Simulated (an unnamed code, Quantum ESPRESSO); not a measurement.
# honeycomb GaAs, 1 layer in a field-effect set-up, part 2 of 7

Aim: where the induced charge goes and how the bands change when honeycomb GaAs, 1 layer is doped by a gate.

Quantum ESPRESSO 7.5; plane-wave DFT, PBE, GBRV ultrasoft pseudopotentials; geometry by the unnamed code with PAW datasets.

So far. Step 2 (Relaxation with the unnamed code): Little changed from the start: no atom moved by 0.005 Å and no cell edge by 0.1 %.

### 3. Self-consistent run: neutral sheet, no gate

The neutral sheet is the reference for densities and bands.

Level of this step: plane-wave DFT, PBE, GBRV ultrasoft pseudopotentials (Quantum ESPRESSO 7.5).

File g0.in:

```
&control
  prefix = 'g0'
  outdir = './out'
  pseudo_dir = './pseudo'
  calculation = 'scf'
  tprnfor = .true.
  tefield = .true.
  dipfield = .true.
/
&system
  ibrav = 0
  nat = 2
  ntyp = 2
  ecutwfc = 40
  ecutrho = 200
  occupations = 'smearing'
  smearing = 'fd'
  degauss = 0.004
  edir = 3
  emaxpos = 0.244864
  eopreg = 0.01
  eamp = 0.0
  nbnd = 18
/
&electrons
  conv_thr = 1e-07
  mixing_beta = 0.4
  electron_maxstep = 120
  mixing_mode = 'local-TF'
/
ATOMIC_SPECIES
  As  74.9216  as_pbe_v1.uspp.F.UPF
  Ga  69.7230  ga_pbe_v1.4.uspp.F.UPF
CELL_PARAMETERS angstrom
  4.04681000351849 -0.00000000000000 -0.00000000000000
  -2.02340500175925 3.50464026733601 0.00000000000000
  -0.00000000000000 -0.00000000000000 22.58000000000000
ATOMIC_POSITIONS crystal
  As  0.666666666667 0.333333333333 0.487168838850
  Ga  0.333333333333 0.666666666667 0.512831161150
K_POINTS automatic
  12 12 1 0 0 0
```

Run with:

```bash
$ OMP_NUM_THREADS=1 mpirun -n 4 pw.x -nk 4 -in g0.in > g0.out
```

The log of the run:

```text
Program PWSCF v.7.5 starts
[citation notice left out]

     Parallel version (MPI & OpenMP), running on       4 processor cores
     Number of MPI processes:                 4
     Threads/MPI process:                     1

     MPI processes distributed on     1 nodes
[...]
Current dimensions of program PWSCF are:
     Max number of different atomic species (ntypx) = 10
     Max number of k-points (npk) =  40000
     Max angular momentum in pseudopotentials (lmaxx) =  4
     Presently no symmetry can be used with electric field

     K-points division:     npool     =       4
     Subspace diagonalization in iterative solution of the eigenvalue problem:
     a serial algorithm will be used

     G-vector sticks info
     --------------------
     sticks:   dense  smooth     PW     G-vecs:    dense   smooth      PW
     Sum         805     649    199               103165    74043   13291

     Using Slab Decomposition

     bravais-lattice index     =            0
     lattice parameter (alat)  =       7.6474  a.u.
     unit-cell volume          =    2161.1096 (a.u.)^3
     number of atoms/cell      =            2
     number of atomic types    =            2
     number of electrons       =        24.00
     number of Kohn-Sham states=           18
     kinetic-energy cutoff     =      40.0000  Ry
     charge density cutoff     =     200.0000  Ry
     scf convergence threshold =      1.0E-07
     mixing beta               =       0.4000
     number of iterations used =            8  local-TF  mixing
     Exchange-correlation=  SLA  PW   PBX  PBC
                           (   1   4   3   4   0   0   0)

     celldm(1)=   7.647363  celldm(2)=   0.000000  celldm(3)=   0.000000
     celldm(4)=   0.000000  celldm(5)=   0.000000  celldm(6)=   0.000000

     crystal axes: (cart. coord. in units of alat)
               a(1) = (   1.000000  -0.000000  -0.000000 )
               a(2) = (  -0.500000   0.866025   0.000000 )
               a(3) = (  -0.000000  -0.000000   5.579704 )

     reciprocal axes: (cart. coord. in units 2 pi/alat)
               b(1) = (  1.000000  0.577350  0.000000 )
               b(2) = (  0.000000  1.154701  0.000000 )
               b(3) = (  0.000000  0.000000  0.179221 )

     PseudoPot. # 1 for As read from file:
     ./pseudo/as_pbe_v1.uspp.F.UPF
     Pseudo is Ultrasoft + core correction, Zval =  5.0
     Generated by new atomic code, or converted to UPF format
     Using radial grid of  875 points,  6 beta functions with:
                l(1) =   0
                l(2) =   0
                l(3) =   1
                l(4) =   1
                l(5) =   2
                l(6) =   2
     Q(r) pseudized with  8 coefficients,  rinner =    1.300   1.300   1.300
                                                       1.300   1.300

     PseudoPot. # 2 for Ga read from file:
     ./pseudo/ga_pbe_v1.4.uspp.F.UPF
     Pseudo is Ultrasoft + core correction, Zval = 19.0
     Generated by new atomic code, or converted to UPF format
     Using radial grid of  871 points,  6 beta functions with:
                l(1) =   0
                l(2) =   0
                l(3) =   1
                l(4) =   1
                l(5) =   2
                l(6) =   2
     Q(r) pseudized with  8 coefficients,  rinner =    1.250   1.250   1.250
                                                       1.250   1.250

     atomic species   valence    mass     pseudopotential
     As                5.00    74.92160     As( 1.00)
     Ga               19.00    69.72300     Ga( 1.00)

     No symmetry found

   Cartesian axes

     site n.     atom                  positions (alat units)
         1        As     tau(   1) = (   0.5000000   0.2886751   2.7182577  )
         2        Ga     tau(   2) = (  -0.0000000   0.5773503   2.8614458  )

     number of k points=    74  Fermi-Dirac smearing, width (Ry)=  0.0040
                       cart. coord. in units 2pi/alat
        k(    1) = (   0.0000000   0.0000000   0.0000000), wk =   0.0138889
        k(    2) = (   0.0000000   0.0962250   0.0000000), wk =   0.0277778
        k(    3) = (   0.0000000   0.1924501   0.0000000), wk =   0.0277778
        k(    4) = (   0.0000000   0.2886751   0.0000000), wk =   0.0277778
        k(    5) = (   0.0000000   0.3849002   0.0000000), wk =   0.0277778
        k(    6) = (   0.0000000   0.4811252   0.0000000), wk =   0.0277778
        k(    7) = (   0.0000000  -0.5773503   0.0000000), wk =   0.0138889
        k(    8) = (   0.0833333   0.0481125   0.0000000), wk =   0.0277778
        k(    9) = (   0.0833333   0.1443376   0.0000000), wk =   0.0277778
        k(   10) = (   0.0833333   0.2405626   0.0000000), wk =   0.0277778
[...]
k(   74) = (  -0.5000000  -0.8660254   0.0000000), wk =   0.0138889

     Dense  grid:   103165 G-vectors     FFT dimensions: (  36,  36, 200)

     Smooth grid:    74043 G-vectors     FFT dimensions: (  32,  32, 180)

     Initial potential from superposition of free atoms

     starting charge      22.9998, renormalised to      24.0000

     negative rho (up, down):  3.174E-03 0.000E+00

     Adding external electric field

     Computed dipole along edir(3) :
        Dipole                0.2378 Ry au,          0.6045 Debye
        Dipole field          0.0014 Ry au,

        Potential amp.       -0.1168 Ry
        Total length         42.2433 bohr

     Starting wfcs are   16 randomized atomic wfcs +    2 random wfcs

     Self-consistent Calculation

     iteration #  1     ecut=    40.00 Ry     beta= 0.40
     Davidson diagonalization with overlap
     ethr =  1.00E-02,  avg # of iterations = 10.4

     negative rho (up, down):  3.060E-02 0.000E+00

     Adding external electric field

     Computed dipole along edir(3) :
        Dipole                0.4115 Ry au,          1.0458 Debye
        Dipole field          0.0024 Ry au,

        Potential amp.       -0.2021 Ry
        Total length         42.2433 bohr

     total energy              =    -455.20817378 Ry
     estimated scf accuracy    <       6.92453683 Ry

     iteration #  2     ecut=    40.00 Ry     beta= 0.40
[...]
negative rho (up, down):  4.786E-02 0.000E+00

[...]
total energy              =    -455.60718336 Ry
     estimated scf accuracy    <       0.00350403 Ry

     iteration # 10     ecut=    40.00 Ry     beta= 0.40
[...]
negative rho (up, down):  2.021E-02 0.000E+00

[...]
Dipole                0.4351 Ry au,          1.1059 Debye
[...]
total energy              =    -455.60680195 Ry
     estimated scf accuracy    <       0.00233185 Ry

     iteration # 11     ecut=    40.00 Ry     beta= 0.40
[...]
negative rho (up, down):  1.631E-02 0.000E+00

[...]
Dipole                0.3873 Ry au,          0.9844 Debye
[...]
total energy              =    -455.60613402 Ry
     estimated scf accuracy    <       0.00177962 Ry

     iteration # 12     ecut=    40.00 Ry     beta= 0.40
[...]
c_bands:  1 eigenvalues not converged
[...]
negative rho (up, down):  1.270E-02 0.000E+00

[...]
Dipole                0.3286 Ry au,          0.8353 Debye
[...]
total energy              =    -455.60582917 Ry
     estimated scf accuracy    <       0.00100838 Ry

     iteration # 13     ecut=    40.00 Ry     beta= 0.40
[...]
negative rho (up, down):  6.229E-03 0.000E+00

[...]
Dipole                0.1536 Ry au,          0.3904 Debye
[...]
total energy              =    -455.60521270 Ry
     estimated scf accuracy    <       0.00060834 Ry

     iteration # 14     ecut=    40.00 Ry     beta= 0.40
[...]
c_bands:  1 eigenvalues not converged
     c_bands:  1 eigenvalues not converged
[...]
negative rho (up, down):  3.294E-03 0.000E+00

[...]
Dipole                0.1267 Ry au,          0.3221 Debye
[...]
total energy              =    -455.60513424 Ry
     estimated scf accuracy    <       0.00008531 Ry

     iteration # 15     ecut=    40.00 Ry     beta= 0.40
[...]
negative rho (up, down):  2.998E-03 0.000E+00

[...]
Dipole                0.1287 Ry au,          0.3271 Debye
[...]
total energy              =    -455.60512584 Ry
     estimated scf accuracy    <       0.00003960 Ry

     iteration # 16     ecut=    40.00 Ry     beta= 0.40
[...]
negative rho (up, down):  7.381E-04 0.000E+00

[...]
Dipole                0.1133 Ry au,          0.2881 Debye
[...]
total energy              =    -455.60511746 Ry
     estimated scf accuracy    <       0.00001998 Ry

     iteration # 17     ecut=    40.00 Ry     beta= 0.40
[...]
negative rho (up, down):  6.400E-04 0.000E+00

[...]
Dipole                0.1127 Ry au,          0.2864 Debye
[...]
total energy              =    -455.60511624 Ry
     estimated scf accuracy    <       0.00000227 Ry

     iteration # 18     ecut=    40.00 Ry     beta= 0.40
[...]
negative rho (up, down):  5.832E-04 0.000E+00

[...]
Dipole                0.1127 Ry au,          0.2865 Debye
[...]
total energy              =    -455.60511717 Ry
     estimated scf accuracy    <       0.00000054 Ry

     iteration # 19     ecut=    40.00 Ry     beta= 0.40
[...]
negative rho (up, down):  5.650E-04 0.000E+00

[...]
Dipole                0.1120 Ry au,          0.2848 Debye
[...]
total energy              =    -455.60511752 Ry
     estimated scf accuracy    <       0.00000010 Ry

     iteration # 20     ecut=    40.00 Ry     beta= 0.40
[...]
negative rho (up, down):  5.452E-04 0.000E+00

[...]
Dipole                0.1123 Ry au,          0.2855 Debye
[...]
End of self-consistent calculation

          k = 0.0000 0.0000 0.0000 (  9307 PWs)   bands (ev):

   -97.3121 -97.2068 -97.2068 -17.7119 -17.6333 -17.6333 -17.5803 -17.5803
   -14.4051  -5.7813  -3.4492  -3.4492  -2.2143   0.1020   1.4148   1.5663
     2.2977   2.4567

          k = 0.0000 0.0962 0.0000 (  9279 PWs)   bands (ev):

   -97.3120 -97.2068 -97.2068 -17.7106 -17.6347 -17.6321 -17.5809 -17.5791
   -14.3407  -5.8231  -4.1832  -3.5822  -1.4925   0.1800   1.4902   1.5625
     1.6632   2.3488

          k = 0.0000 0.1925 0.0000 (  9237 PWs)   bands (ev):

   -97.3120 -97.2067 -97.2067 -17.7080 -17.6378 -17.6292 -17.5828 -17.5756
   -14.1520  -6.2543  -4.8000  -3.9003  -0.8276   0.3009   1.6112   1.7777
     1.9246   2.4782

          k = 0.0000 0.2887 0.0000 (  9215 PWs)   bands (ev):

   -97.3120 -97.2067 -97.2066 -17.7067 -17.6401 -17.6260 -17.5852 -17.5700
   -13.8554  -7.2170  -4.7142  -4.2624  -0.7935   0.2034   1.8933   2.2567
     2.3043   3.0507

          k = 0.0000 0.3849 0.0000 (  9223 PWs)   bands (ev):

   -97.3120 -97.2067 -97.2067 -17.7082 -17.6401 -17.6237 -17.5874 -17.5634
   -13.4914  -8.1906  -4.5700  -4.3710  -1.0689  -0.1191   2.1318   2.8149
     2.8865   3.7195

          k = 0.0000 0.4811 0.0000 (  9228 PWs)   bands (ev):

   -97.3120 -97.2068 -97.2066 -17.7108 -17.6388 -17.6225 -17.5889 -17.5581
   -13.1520  -8.9211  -4.7708  -3.9930  -1.3922  -0.4860   2.6149   3.5428
     3.6324   4.1809

[...]
the Fermi energy is    -2.7288 ev

!    total energy              =    -455.60511754 Ry
     estimated scf accuracy    <       0.00000004 Ry
     smearing contrib. (-TS)   =      -0.00000010 Ry
     internal energy E=F+TS    =    -455.60511744 Ry

     The total energy is F=E-TS. E is the sum of the following terms:
     one-electron contribution =   -1253.22701172 Ry
     hartree contribution      =     625.47948599 Ry
     xc contribution           =     -80.00166026 Ry
     ewald contribution        =     252.14399518 Ry
     electric field correction =       0.00007337 Ry

     convergence has been achieved in  20 iterations

     negative rho (up, down):  5.452E-04 0.000E+00

     Forces acting on atoms (cartesian axes, Ry/au):

     atom    1 type  1   force =     0.00000146    0.00000244   -0.00119679
     atom    2 type  2   force =    -0.00000146   -0.00000244    0.00119679

     Total force =     0.001693     Total SCF correction =     0.001321
     SCF correction compared to forces is large: reduce conv_thr to get better values

[...]
=------------------------------------------------------------------------------=
   JOB DONE.
=------------------------------------------------------------------------------=
[key lines of the parts left out:]
Dipole field          0.0007 Ry au,
```

This step gave:

```
free energy                          : -6198.8234 eV
Fermi energy                         : -2.729 eV
dipole along the normal              : 0.05944 e·Å
valence top, on the run's zero       : -3.308 eV
conduction bottom, on the run's zero : -2.214 eV
gap by band count                    : 1.094 eV
```

The run needed 20 iterations to bring the estimated error under 1e-07 Ry.

### 4. Density by pp.x

plot_num = 0 writes the valence density.

File g0.rho.in:

```
&inputpp
  prefix = 'g0'
  outdir = './out'
  filplot = 'g0.rho.dat'
  plot_num = 0
/
```

Run with:

```bash
$ OMP_NUM_THREADS=1 mpirun -n 4 pp.x -in g0.rho.in > g0.rho.out
```

The log of the run:

```text
[banner, memory and clock lines left out]
Program POST-PROC v.7.5 starts

          URL

     ./out/g0.save/

     IMPORTANT: XC functional enforced from input :
     Exchange-correlation= PBE
                           (   1   4   3   4   0   0   0)
     Any further DFT definition will be discarded
     Please, verify this is what you really want

     negative rho (up, down):  5.452E-04 0.000E+00

     Adding external electric field

     Computed dipole along edir(3) :
        Dipole                0.1123 Ry au,          0.2855 Debye
        Dipole field          0.0007 Ry au,

        Potential amp.       -0.0552 Ry
        Total length         42.2433 bohr

     Calling punch_plot, plot_num =   0
     Writing data to file  g0.rho.dat
     Message from routine chdens:
     namelist plot not found or invalid, exiting
```

Numbers from this step:

```
electrons by integration : 24.00 e
```

Mean over planes. Table of valence density, planar mean by z:

z (Å), valence density, planar mean (e/Å³) and a bar:
```
      7.5       0.00 
      8.0       0.00 
      8.5       0.00 
      9.0       0.01 
      9.5       0.03 
     10.0       0.09 #
     10.5       0.21 ###
     11.0       0.41 ######
     11.5       2.04 ##############################
     12.0       0.55 ########
     12.5       0.09 #
     13.0       0.03 
     13.5       0.01 
     14.0       0.00 
     14.5       0.00 
     15.0       0.00
```

Valence density in the ca plane at fractional y = 0.333, with atoms of As within 0.2 Å of it. It is the smooth field of the valence electrons, not physical close to the nuclei.

Values in units of 1e-1 e/Å³, 6 rows by 16 columns, each cell a mean:
```
0.0 0.0 0.0 0.0 0.0 0.0 0.8 3.8 3.8 0.9 0.1 0.0 0.0 0.0 0.0 0.0
0.0 0.0 0.0 0.0 0.0 0.1 1.6 6.1 4.4 1.2 0.1 0.0 0.0 0.0 0.0 0.0
0.0 0.0 0.0 0.0 0.0 0.1 1.4 5.0 4.3 1.1 0.1 0.0 0.0 0.0 0.0 0.0
0.0 0.0 0.0 0.0 0.0 0.0 0.5 2.8 3.2 0.8 0.1 0.0 0.0 0.0 0.0 0.0
0.0 0.0 0.0 0.0 0.0 0.0 0.2 1.0 1.9 0.7 0.1 0.0 0.0 0.0 0.0 0.0
0.0 0.0 0.0 0.0 0.0 0.0 0.2 1.3 2.0 0.7 0.1 0.0 0.0 0.0 0.0 0.0
```
Columns run along c (16.0 Å, from fractional 0.15 to 0.85 of the cell), rows up along a (4.0 Å). Atoms in or near the plane, at fractional coordinates: As at (0.49, 0.67).

### 5. Potential by pp.x

The neutral sheet's potential is written as the reference.

File g0.pot.in:

```
&inputpp
  prefix = 'g0'
  outdir = './out'
  filplot = 'g0.pot.dat'
  plot_num = 11
/
```

Run with:

```bash
$ OMP_NUM_THREADS=1 mpirun -n 4 pp.x -in g0.pot.in > g0.pot.out
```

(Continued in part 3 of 7.)

[Logs are printed without paths, hosts, clocks, repeated set-up lines and the standing remarks that a program may print on its own settings, such as how far it seeks lower states.]

[Hosts, paths, dates, database ids (printed as entryN), source tags and the programs' standing remarks are cut or masked in the printed files.]

[Maps of the electrostatic potential energy from the unnamed code leave out the sawtooth potential of an applied field or a dipole correction, so their vacuum need not be flat; planar profiles and work functions include it.]
